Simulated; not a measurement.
# Simulated STM of Pb(100)-(2x1) missing row, part 3 of 3

Aim: Tersoff-Hamann images and vacuum spectra of Pb(100)-(2x1) missing row.

Plane-wave DFT, PBE, built-in PAW (the session's first sound run).

So far. Step 2 (Relaxation): The work function of the upper face is 4.01 eV. Step 3 (Images and spectra): Over the biases and setpoints the corrugation runs from 1.2 to 1.6 Å.

## 4. A changed input

Level of this step: plane-wave DFT, PBE, built-in PAW; Tersoff-Hamann images.

A run with a changed input: it repeats the earlier run that gave the images with kpoints.mp_grid.grid from [10, 18, 1] to [2, 4, 1]; its output block differs too.

Contents of input.yaml:

```yaml
crystal:
  lattice:
    - [7.0003571337, 0.0, 0.0]
    - [0.0, 3.5001785669, 0.0]
    - [0.0, 0.0, 24.425]
  atoms:
    - { symbol: Pb, position: [0.25, 0.5, 0.3480040942] }
    - { symbol: Pb, position: [0.75, 0.5, 0.3480040942] }
    - { symbol: Pb, position: [0.0, 0.0, 0.4493346981] }
    - { symbol: Pb, position: [0.5, 0.0, 0.4493346981] }
    - { symbol: Pb, position: [0.2429275024, 0.5, 0.5590205372] }
    - { symbol: Pb, position: [0.7570724976, 0.5, 0.5590205372] }
    - { symbol: Pb, position: [0.0, 0.0, 0.6513453808] }
kpoints:
  mp_grid: { grid: [2, 4, 1] }
hamiltonian:
  xc: pbe
scf:
  occupations: { method: fermi_dirac, width: 0.05 }
  convergence: { dr2_threshold: 1.0e-09 }
  n_extra_bands: 17
efield:
  axis: 3
  dipole_correction: true
  ramp_position: 0.97
  ramp_width: 0.06
output:
  band_densities: [{ e_range: [-1.0, 0] }, { e_range: [0, 1.0] }]
  write_potential: true
  write_density: true
  volumetric_format: npy
```

Run with:

```sh
$ dft run input.yaml --threads 2 --pin off --max-ram 3072MiB --backend cpu --events-out ev --progress --plain --runs-dir out
```

Numbers of over 12 decimals in the logs are rounded to 6 here.

The log of the run:

```text
[...]
Crystal: 7 atoms, lattice volume = 598.474 Å³
Basis set: ecut = 420 eV, 11677 PW (Γ)
Bands: 66, of which v1, the nominal top of the filled ones, is band 49 counted from 1 (48 counted from 0)
Symmetry: 4 space group operations
[...]
k-points: 6 of 8
[...]
SCF iter   1: F=—  HF=-83343.660521 eV  |F-HF|=—  |Δ(HF+E_count)|=         —  Δρ=2.51e-3  dr2=3.30e-1  ethr=1.77e-3  p=-0.004 e·Å  D=-1.22e-3 V/Å  ΔV_dip=0.03 eV  dr2_dipole=1.39e-1  V_vac-E_F(+/−)=3.73/3.70 eV  ⟨swp⟩=8.0  Hψ=1824  notcnv=0  defer=18
[...]
SCF iter  11: F=-83343.626824 eV  HF=-83343.626824 eV  |F-HF|=1.02e-10  |Δ(HF+E_count)|=   2.07e-9  Δρ=1.61e-7  dr2=3.52e-10  ethr=1.02e-12  p=-0.031 e·Å  D=-9.51e-3 V/Å  ΔV_dip=0.23 eV  dr2_dipole=3.22e-11  V_vac-E_F(+/−)=4.07/3.84 eV  ⟨swp⟩=14.5  Hψ=1792  notcnv=0
SCF 1 converged in 11 iterations: F = -83343.626824 eV  dr2 = 3.52e-10
[...]
SCF converged after 11 iterations
Free energy (F): -83343.626824 eV
[...]
Internal energy: -83343.587129 eV  (E = F + TS)
E sigma→0 (E₀):  -83343.606977 eV
Entropy (-TS):   -0.039694 eV (-5.671 meV/atom)
Fermi energy:    1.324117 eV
Dipole field:    D = -0.009517 V/Å  (p = -0.031478 e·Å, saw-weighted, corrected)
Work function:   Φ+ = 4.0730 eV   Φ− = 3.8406 eV
[...]
--- Band table (eV; the first three rows and the last of 6) ---
  k-point 0: bands = [... 45 lower, -0.7423, 0.5826, 1.3332, 2.7165, 2.9734, 3.9663, 4.1152, 4.1950, ... 13 higher]
  k-point 1: bands = [... 45 lower, -0.3274, -0.1767, 0.8325, 1.1245, 1.5988, 2.6285, 2.6904, 2.8913, ... 13 higher]
  k-point 2: bands = [... 45 lower, -1.1699, -0.5711, -0.5545, -0.0300, 0.5516, 1.7908, 2.0879, 2.3376, ... 13 higher]
  k-point 5: bands = [... 45 lower, -0.9262, -0.4029, -0.2872, -0.2019, 2.4341, 2.5651, 2.5677, 2.7101, ... 13 higher]
--- Band densities, each state counted as filled ---
  window                                       electrons  max residual (eV)  cut levels
  e_range: [-1, 0]                              5.000000             3.6e-6           0
  e_range: [0, 1]                               3.250000             4.4e-4           0
```

Elapsed: 22 s, on 2 threads of Arm Neoverse N1, shared host; peak memory 0.81 GiB.

| quantity | this run | earlier run | difference |
| --- | --- | --- | --- |
| work function, upper face (eV) | 4.073 | 4.007 | 0.066 |
| work function, lower face (eV) | 3.841 | 3.867 | -0.027 |
| dipole along the normal (e·Å) | -0.03148 | -0.01888 | -0.013 |
| decay constant at -1 V (Å⁻¹) | 1.169 | 1.128 | 0.041 |
| decay constant at +1 V (Å⁻¹) | 1.000 | 1.019 | -0.019 |

What moves beyond 0.01 in its unit (for the dipole 0.5 % and 5e-5 e·Å): dipole along the normal (-0.0126 e·Å), work function, upper face (+0.0664 eV), decay constant at -1 V (+0.0412 Å⁻¹), work function, lower face (-0.0267 eV) and decay constant at +1 V (-0.0187 Å⁻¹).

The change shows in the results, which are not taken further.

## 5. A changed input

This step: plane-wave DFT, PBE, built-in PAW; Tersoff-Hamann images, but for the change named below.

Another changed input: it repeats the earlier run that gave the images with hamiltonian.pseudopotentials to kind: paw_fr, magnetization to noncollinear: true, spin_orbit: true, scf.mixing.preconditioner to kerker and basis.ecutwfc to 58.8 Ry; its output block differs too.

input.yaml: that of step 4 with these lines changed.

```diff
@@ -14,5 +14,6 @@
 kpoints:
-  mp_grid: { grid: [2, 4, 1] }
+  mp_grid: { grid: [10, 18, 1] }
 hamiltonian:
   xc: pbe
+  pseudopotentials: { kind: paw_fr }
 scf:
@@ -21,2 +22,3 @@
   n_extra_bands: 17
+  mixing: { preconditioner: kerker }
 efield:
@@ -31 +33,6 @@
   volumetric_format: npy
+magnetization:
+  noncollinear: true
+  spin_orbit: true
+basis:
+  ecutwfc: "58.8 Ry"
```

The log of the run:

```text
scf.n_extra_bands = 17 over 98 filled bands (N_el = 98.0): the run solves 115 bands
Engine: dft, aarch64-unknown-linux-gnu
Pseudopotentials: kind: paw_fr
Pseudopotential: Pb, paw_fr, valence charge 14, recommended cutoff 420 eV (normal), Pb.paw#standard-fr
Functional definition: PBE
  parameter kappa = 0.804
  parameter beta = 0.066725
  exchange = pbe_x(kappa = kappa, mu = beta*pi^2/3)
  correlation = pbe_c(beta = beta)
non-collinear run that drives no moment, with spin-orbit: no starting moment large enough to seed its density (crystal.atoms[].spin), no starting occupations that ask for one, no magnetisation constraint and no magnetic field, so the semilocal B_xc is pinned to zero
name one with --spill-dir DIR, on a local disk that has 6.33 GiB free on top of a fifth of its size, which is kept free (a 1 TiB disk: 211.13 GiB free)
with nothing else changed it takes a maximum of at least 6.96 GiB, with nothing to spare, and 7.66 GiB leaves up to a tenth: --max-ram 7.66GiB where that set the maximum, else more of the term that did, and with no share typed, where 7.66 GiB is over 0.88 of the host's memory or its container's limit, a share of 0.88 or more that holds the maximum too (--max-ram-frac F), where one does; The budget is ten elevenths of [...]
```

Run time: 0.67 s. Hardware: 2 threads; peak memory 0.44 GiB.

The input was rejected at the start.

## 6. What came out

| Item | Value |
| --- | --- |
| work function | 4.01 eV |
| filled states, sample bias -0.3 V, setpoint the mean density at 4 Å | corrugation 1.4 Å, highest over Pb |
| filled states, sample bias -1 V, setpoint the mean density at 4 Å | corrugation 1.3 Å, highest over Pb |
| filled states, sample bias -2 V, setpoint the mean density at 4 Å | corrugation 1.3 Å, highest over Pb |
| empty states, sample bias +0.3 V, setpoint the mean density at 4 Å | corrugation 1.6 Å, highest over Pb |
| empty states, sample bias +1 V, setpoint the mean density at 4 Å | corrugation 1.2 Å, highest over Pb |
| empty states, sample bias +2 V, setpoint the mean density at 4 Å | corrugation 1.2 Å, highest over Pb |

The bright spots lie over Pb in the filled states and over Pb in the empty states, with corrugations from 1.2 to 1.6 Å. Between 3 and 5 Å the density falls as exp(−2κz) with κ from 0.86 to 1.15 Å⁻¹, so the current drops by a factor of 5.6 to 10 per ångström. The Tersoff-Hamann model takes an s-wave tip and leaves out forces between tip and sample. Images nearer than 3 Å are at the edge of what it can describe. The in-plane cell was held at the value typed in, not relaxed. Spin-orbit coupling is left out, which matters for the bands of elements this heavy.

[Logs are printed without paths, hosts, clocks, repeated set-up lines and the standing remarks that a program may print on its own settings, such as how far it seeks lower states.]

[Hosts, paths, dates, database ids (printed as entryN), source tags and the programs' standing remarks are cut or masked in the printed files.]
